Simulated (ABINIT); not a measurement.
# How the form of the self-energy moves the gap of MgH2 (P4_2/mnm), part 2 of 3

Wanted: the gap of MgH2 (P4_2/mnm) under several approximations, with cost.

ABINIT 10.8.3; PBE and many-body steps on it, plane waves. Known limits of the many-body steps: not at the basis limit; coarse k mesh.

So far. Step 5 (G0W0, Hybertsen-Louie plasmon pole): Against G0W0 in ABINIT (4×4×4 mesh, 143 bands, screening to 152.4 eV, Godby-Needs plasmon pole), the gap moves by +0.154 eV. Step 6 (G0W0, von der Linden-Horsch plasmon pole): Against G0W0 in ABINIT (4×4×4 mesh, 143 bands, screening to 152.4 eV, Godby-Needs plasmon pole), the gap moves by +0.141 eV.

**7. G0W0, Engel-Farid plasmon pole**

Level of this step: G0W0 on PBE, plane waves, norm-conserving pseudopotentials (ABINIT).

Contents of run.abi:

```
acell 3*1.0 Angstrom
rprim 
  4.516800000000 0.000000000000 0.000000000000
  0.000000000000 4.516800000000 0.000000000000
  0.000000000000 0.000000000000 3.020500000000
ntypat 2
znucl 12 1
natom 6
typat 1 1 2 2 2 2
xred 
  0.000000000000 0.000000000000 0.000000000000
  0.500000000000 0.500000000000 0.500000000000
  0.306000000000 0.306000000000 0.000000000000
  0.194000000000 0.806000000000 0.500000000000
  0.694000000000 0.694000000000 0.000000000000
  0.806000000000 0.194000000000 0.500000000000
pp_dirpath "pseudos"
pseudos "Mg.upf, H.upf"
ecut 38
ngkpt 4 4 4
nshiftk 1
shiftk 0 0 0
kptopt 1
chksymbreak 0
istwfk *1
occopt 1
irdwfk 1
optdriver 4
nband 143
gwcalctyp 0
ecutsigx 38
symsigma 1
nkptgw 4
kptgw 
  0.2500000000 0.0000000000 0.0000000000
  0.5000000000 0.5000000000 0.5000000000
  0.2500000000 0.2500000000 0.5000000000
  0.0000000000 0.0000000000 0.0000000000
bdgw 
  11 14
  11 14
  11 14
  10 14
ecuteps 5.6
irdscr 1
ppmodel 4
indata_prefix "in"
outdata_prefix "out"
tmpdata_prefix "tmp"
```

The run is started by

```
> OMP_NUM_THREADS=1 mpirun -n 8 abinit run.abi > log
```

Output:

```text
.Version 10.8.3 of ABINIT. v10.8.2 released Aug 2026.

 Symmetries : space group P4_2/m n m (#136); Bravais tP (primitive tetrag.)
[... echo of the input left out ...]
== DATASET  1 ==================================================================
-   mpi_nproc: 8, omp_nthreads: 1 (-1 if OMP is not activated)

--- !DatasetInfo
iteration_state: {dtset: 1, }
dimensions: {natom: 6, nkpt: 18, mband: 143, nsppol: 1, nspinor: 1, nspden: 1, mpw: 4696, }
cutoff_energies: {ecut:  38.0, pawecutdg:  -1.0, }
[...]
Band     E0 <VxcDFT>   SigX SigC(E0)      Z dSigC/dE  Sig(E)    E-E0       E
[...]
13   5.207  -6.816  -2.910  -3.534   0.843  -0.186  -6.503   0.314   5.521
       14   5.547  -9.978  -5.729  -3.549   0.829  -0.206  -9.397   0.580   6.128

== END DATASET(S) ==============================================================
================================================================================

 -outvars: echo values of variables after computation  --------
           etotal      0.0000000000E+00
            nband         143
             nkpt          18
          spgroup         136
 [... the other variables as echoed above ...]

 Calculation completed.
```

Wall time 11 s (8 MPI ranks of Arm Neoverse V2, shared host); peak memory 2.4 GiB; 86 s of CPU time.

This step gave:

* G0W0 gap on the mesh: 5.938 eV
* starting gap on the mesh: 3.895 eV
* k of the valence top: 0.25, 0, 0
* k of the conduction bottom: 0.5, 0.5, 0.5
* least direct G0W0 gap on the computed points: 6.762 eV

Against G0W0 in ABINIT (4×4×4 mesh, 143 bands, screening to 152.4 eV, Godby-Needs plasmon pole), the gap moves by +0.024 eV.

**8. One-shot SEX**

This step: one-shot SEX on PBE, plane waves, norm-conserving pseudopotentials.

run.abi, as its differences from that of step 7:

```diff
@@ -29,3 +29,3 @@
 nband 143
-gwcalctyp 0
+gwcalctyp 6
 ecutsigx 38
@@ -45,3 +45,2 @@
 irdscr 1
-ppmodel 4
 indata_prefix "in"
```

Output:

```text
.Version 10.8.3 of ABINIT. v10.8.2 released Aug 2026.

 Symmetries : space group P4_2/m n m (#136); Bravais tP (primitive tetrag.)
[... echo of the input left out ...]
== DATASET  1 ==================================================================
-   mpi_nproc: 8, omp_nthreads: 1 (-1 if OMP is not activated)

--- !DatasetInfo
iteration_state: {dtset: 1, }
dimensions: {natom: 6, nkpt: 18, mband: 143, nsppol: 1, nspinor: 1, nspden: 1, mpw: 4696, }
cutoff_energies: {ecut:  38.0, pawecutdg:  -1.0, }
[...]
Band     E0 <VxcDFT>   SigX SigC(E0)      Z dSigC/dE  Sig(E)    E-E0       E
[...]
13   5.207  -6.816  -2.910   1.370   1.000   0.000  -1.540   5.276  10.484
       14   5.547  -9.978  -5.729   2.556   1.000   0.000  -3.173   6.805  12.352

== END DATASET(S) ==============================================================
================================================================================

 -outvars: echo values of variables after computation  --------
           etotal      0.0000000000E+00
            nband         143
             nkpt          18
          spgroup         136
 [... the other variables as echoed above ...]

 Calculation completed.
```

Elapsed: 2.8 s, on 8 MPI ranks; peak memory 0.23 GiB; 21 s of CPU time.

Numbers from this step:

```yaml
quasiparticle_gap_on_the_mesh: 5.077 eV
starting_gap_on_the_mesh: 3.895 eV
k_of_the_valence_top: 0.25, 0, 0
k_of_the_conduction_bottom: 0, 0, 0
least_direct_quasiparticle_gap_on_the_computed_points: 5.562 eV
```

Against G0W0 in ABINIT (4×4×4 mesh, 143 bands, screening to 152.4 eV, Godby-Needs plasmon pole), the gap moves by −0.837 eV.

**9. One-shot COHSEX**

This step: one-shot COHSEX on PBE, plane waves, norm-conserving pseudopotentials.

run.abi, as its differences from that of step 8:

```diff
@@ -29,3 +29,3 @@
 nband 143
-gwcalctyp 6
+gwcalctyp 7
 ecutsigx 38
```

Output:

```text
.Version 10.8.3 of ABINIT. v10.8.2 released Aug 2026.

 Symmetries : space group P4_2/m n m (#136); Bravais tP (primitive tetrag.)
[... echo of the input left out ...]
== DATASET  1 ==================================================================
-   mpi_nproc: 8, omp_nthreads: 1 (-1 if OMP is not activated)

--- !DatasetInfo
iteration_state: {dtset: 1, }
dimensions: {natom: 6, nkpt: 18, mband: 143, nsppol: 1, nspinor: 1, nspden: 1, mpw: 4696, }
cutoff_energies: {ecut:  38.0, pawecutdg:  -1.0, }
[...]
Band     E0 <VxcDFT>   SigX SigC(E0)      Z dSigC/dE  Sig(E)    E-E0       E
[...]
13   5.207  -6.816  -2.910  -4.608   1.000   0.000  -7.518  -0.702   4.506
       14   5.547  -9.978  -5.729  -4.866   1.000   0.000 -10.596  -0.618   4.930

== END DATASET(S) ==============================================================
================================================================================

 -outvars: echo values of variables after computation  --------
           etotal      0.0000000000E+00
            nband         143
             nkpt          18
          spgroup         136
 [... the other variables as echoed above ...]

 Calculation completed.
```

Wall time 2.9 s (8 MPI ranks); peak memory 0.23 GiB; 22 s of CPU time.

Numbers from this step:

| Quantity | Value |
| --- | --- |
| quasiparticle gap on the mesh | 7.028 eV |
| starting gap on the mesh | 3.895 eV |
| k of the valence top | 0.25, 0, 0 |
| k of the conduction bottom | 0.5, 0.5, 0.5 |
| least direct quasiparticle gap on the computed points | 7.846 eV |

Against G0W0 in ABINIT (4×4×4 mesh, 143 bands, screening to 152.4 eV, Godby-Needs plasmon pole), the gap moves by +1.114 eV.

**10. One-shot Hartree-Fock**

This step: one-shot Hartree-Fock on PBE, plane waves, norm-conserving pseudopotentials.

run.abi, as its differences from that of step 9:

```diff
@@ -28,4 +28,4 @@
 optdriver 4
-nband 143
-gwcalctyp 7
+nband 16
+gwcalctyp 5
 ecutsigx 38
@@ -43,4 +43,4 @@
   10 14
-ecuteps 5.6
-irdscr 1
+ixc_sigma 40
+fftgw 31
 indata_prefix "in"
```

Output:

```text
.Version 10.8.3 of ABINIT. v10.8.2 released Aug 2026.

 Symmetries : space group P4_2/m n m (#136); Bravais tP (primitive tetrag.)
[... echo of the input left out ...]
== DATASET  1 ==================================================================
-   mpi_nproc: 8, omp_nthreads: 1 (-1 if OMP is not activated)

--- !DatasetInfo
iteration_state: {dtset: 1, }
dimensions: {natom: 6, nkpt: 18, mband: 16, nsppol: 1, nspinor: 1, nspden: 1, mpw: 4696, }
cutoff_energies: {ecut:  38.0, pawecutdg:  -1.0, }
[...]
Band     E0 <VxcDFT>   SigX SigC(E0)      Z dSigC/dE  Sig(E)    E-E0       E
[...]
13   5.207  -6.816  -2.910   0.000   1.000   0.000  -2.910   3.906   9.114
       14   5.547  -9.978  -5.729   0.000   1.000   0.000  -5.729   4.248   9.796

== END DATASET(S) ==============================================================
================================================================================

 -outvars: echo values of variables after computation  --------
           etotal      0.0000000000E+00
            nband          16
             nkpt          18
          spgroup         136
 [... the other variables as echoed above ...]

 Calculation completed.
```

The job ended after 2.3 s (8 MPI ranks; peak memory 0.17 GiB; 17 s of CPU time).

This step gave:

- quasiparticle gap on the mesh: 11.58 eV
- starting gap on the mesh: 3.895 eV
- k of the valence top: 0.25, 0, 0
- k of the conduction bottom: 0.5, 0.5, 0.5
- least direct quasiparticle gap on the computed points: 12.40 eV

Against G0W0 in ABINIT (4×4×4 mesh, 143 bands, screening to 152.4 eV, Godby-Needs plasmon pole), the gap moves by +5.669 eV.

**11. Screening, 4×4×4 mesh, 143 bands, screening to 152.4 eV**

This step: RPA screening on PBE, plane waves, norm-conserving pseudopotentials.

run.abi, as its differences from that of step 10:

```diff
@@ -27,20 +27,14 @@
 irdwfk 1
-optdriver 4
-nband 16
-gwcalctyp 5
-ecutsigx 38
-symsigma 1
-nkptgw 4
-kptgw 
-  0.2500000000 0.0000000000 0.0000000000
-  0.5000000000 0.5000000000 0.5000000000
-  0.2500000000 0.2500000000 0.5000000000
-  0.0000000000 0.0000000000 0.0000000000
-bdgw 
-  11 14
-  11 14
-  11 14
-  10 14
-ixc_sigma 40
-fftgw 31
+optdriver 3
+nband 143
+ecuteps 5.6
+inclvkb 2
+awtr 1
+symchi 1
+gwcalctyp 2
+nfreqre 16
+freqremax 40 eV
+nfreqim 8
+spmeth 1
+nomegasf 120
 indata_prefix "in"
```

Output:

```text
.Version 10.8.3 of ABINIT. v10.8.2 released Aug 2026.

 Symmetries : space group P4_2/m n m (#136); Bravais tP (primitive tetrag.)
[... echo of the input left out ...]
== DATASET  1 ==================================================================
-   mpi_nproc: 8, omp_nthreads: 1 (-1 if OMP is not activated)

--- !DatasetInfo
iteration_state: {dtset: 1, }
dimensions: {natom: 6, nkpt: 18, mband: 143, nsppol: 1, nspinor: 1, nspden: 1, mpw: 4696, }
cutoff_energies: {ecut:  38.0, pawecutdg:  -1.0, }
electrons: {nelect:   2.40000000E+01, charge:   0.00000000E+00, occopt:   1.00000000E+00, tsmear:   1.00000000E-02, }

 SCREENING: Calculation of the susceptibility and dielectric matrices

 Based on a program developped by R.W. Godby, V. Olevano, G. Onida, and L. Reining.
 Incorporated in ABINIT by V. Olevano, G.-M. Rignanese, and M. Torrent.
.Using double precision arithmetic ; gwpc =  8

[... cell and pseudopotentials left out ...]
--------------------------------------------------------------------------------

 ==== K-mesh for the wavefunctions ====
 Number of points in the irreducible wedge :    18
[... list of points left out ...]
 Together with 16 symmetry operations and time-reversal symmetry
 yields    64 points in the full Brillouin Zone.

 ==== Q-mesh for the screening function ====
 Number of points in the irreducible wedge :    18
[... list of points left out ...]
 Together with 16 symmetry operations and time-reversal symmetry
 yields    64 points in the full Brillouin Zone.

 setmesh: FFT mesh size selected  =    36x   36x   24
          total number of points  =        31104

 vcoul_init : cutoff-mode = AUXILIARY_FUNCTION
 q-points for optical limit:   1
     1)      0.000010    0.000020    0.000030

- screening: taking advantage of time-reversal symmetry
- Maximum band index for partially occupied states nbvw = 12
- Remaining bands to be divided among processors   nbcw = 131
- Number of bands treated by each node ~16

 Number of electrons calculated from density =   24.0000; Expected =   24.0000
 average of density, n =  0.057713
 r_s =    1.6053
 omega_plasma =   23.1736 [eV]

 calculating chi0 at frequencies [eV] :
  1    0.000000E+00    0.000000E+00
  2    2.666667E+00    0.000000E+00
  3    5.333333E+00    0.000000E+00
[...]
23    0.000000E+00    5.901901E+01
 24    0.000000E+00    8.309941E+01

--------------------------------------------------------------------------------
  q-point number  1        q = ( 0.000000, 0.000000, 0.000000) [r.l.u.]
--------------------------------------------------------------------------------
[... chi0 elements left out ...]
  [... further frequencies ...]

 No. of calculated frequencies >  15, stop printing
 For q-point:  0.000010 0.000020 0.000030
  dielectric constant =   3.6996
  dielectric constant without local fields =   4.1068

  Average fulfillment of the sum rule on Im[epsilon] for q-point    1 :     62.18  [%]
[... wings left out ...]
  q-point number  2        q = ( 0.250000, 0.000000, 0.000000) [r.l.u.]
--------------------------------------------------------------------------------
[... chi0 elements left out ...]
  [... further frequencies ...]

 No. of calculated frequencies >  15, stop printing
  Average fulfillment of the sum rule on Im[epsilon] for q-point    2 :     68.90  [%]

 [... 16 further q-points ...]
```

Wall time 1.8 min (8 MPI ranks); peak memory 3.7 GiB.

This step gave:

```yaml
eps_infinity_with_local_fields_on_this_mesh_along_the_program_s_q_direction: 3.700
the_same_without_local_fields: 4.107
plasma_frequency: 23.17 eV
plane_waves_in_the_screening_matrix: 267
```

**12. G0W0, contour deformation**

This step: G0W0 on PBE, plane waves, norm-conserving pseudopotentials.

run.abi, as its differences from that of step 11:

```diff
@@ -27,14 +27,21 @@
 irdwfk 1
-optdriver 3
+optdriver 4
 nband 143
+gwcalctyp 2
+ecutsigx 38
+symsigma 1
+nkptgw 4
+kptgw 
+  0.2500000000 0.0000000000 0.0000000000
+  0.5000000000 0.5000000000 0.5000000000
+  0.2500000000 0.2500000000 0.5000000000
+  0.0000000000 0.0000000000 0.0000000000
+bdgw 
+  11 14
+  11 14
+  11 14
+  10 14
 ecuteps 5.6
-inclvkb 2
-awtr 1
-symchi 1
-gwcalctyp 2
-nfreqre 16
-freqremax 40 eV
-nfreqim 8
-spmeth 1
-nomegasf 120
+irdscr 1
+gwmem 01
 indata_prefix "in"
```

Output:

```text
.Version 10.8.3 of ABINIT. v10.8.2 released Aug 2026.

 Symmetries : space group P4_2/m n m (#136); Bravais tP (primitive tetrag.)
[... echo of the input left out ...]
== DATASET  1 ==================================================================
-   mpi_nproc: 8, omp_nthreads: 1 (-1 if OMP is not activated)

--- !DatasetInfo
iteration_state: {dtset: 1, }
dimensions: {natom: 6, nkpt: 18, mband: 143, nsppol: 1, nspinor: 1, nspden: 1, mpw: 4696, }
cutoff_energies: {ecut:  38.0, pawecutdg:  -1.0, }
[...]
Band     E0 <VxcDFT>   SigX SigC(E0)      Z dSigC/dE  Sig(E)    E-E0       E
[...]
14   5.547  -9.978  -5.729  -3.386   0.801  -0.249  -9.287   0.690   6.238
       14   0.000   0.000   0.000   0.000   0.000   0.000   0.000   0.000   0.000

== END DATASET(S) ==============================================================
================================================================================

 -outvars: echo values of variables after computation  --------
           etotal      0.0000000000E+00
            nband         143
             nkpt          18
          spgroup         136
 [... the other variables as echoed above ...]

 Calculation completed.
```

Elapsed: 22 s, on 8 MPI ranks; peak memory 2.3 GiB; 2.9 min of CPU time.

This step gave:

```
G0W0 gap on the mesh                         : 5.875 eV
starting gap on the mesh                     : 3.895 eV
k of the valence top                         : 0.25, 0, 0
k of the conduction bottom                   : 0.5, 0.5, 0.5
least direct G0W0 gap on the computed points : 6.681 eV
```

Against G0W0 in ABINIT (4×4×4 mesh, 143 bands, screening to 152.4 eV, Godby-Needs plasmon pole), the gap moves by −0.039 eV.

(Continued in part 3 of 3.)

[Paths, hosts, dates, memory and timing lines, banners, echoed tables and standing remarks are left out of the program output.]

[Logs are printed without paths, hosts, clocks, repeated set-up lines and the standing remarks that a program may print on its own settings, such as how far it seeks lower states.]

[Runs of the session that timed out or met a known fault of the program may be left out.]

[Hosts, paths, dates, database ids (printed as entryN), source tags and the programs' standing remarks are cut or masked in the printed files.]

[G0W0 gaps are taken among the corrected bands and points alone; a level outside them can change the order at an edge.]

[Where the unnamed code stands beside ABINIT at settings called matched, ABINIT's density can come from a denser mesh and the files from another edition; pairs whose starting gaps differed by over 0.03 eV were left out, so agreement reads better than it is.]
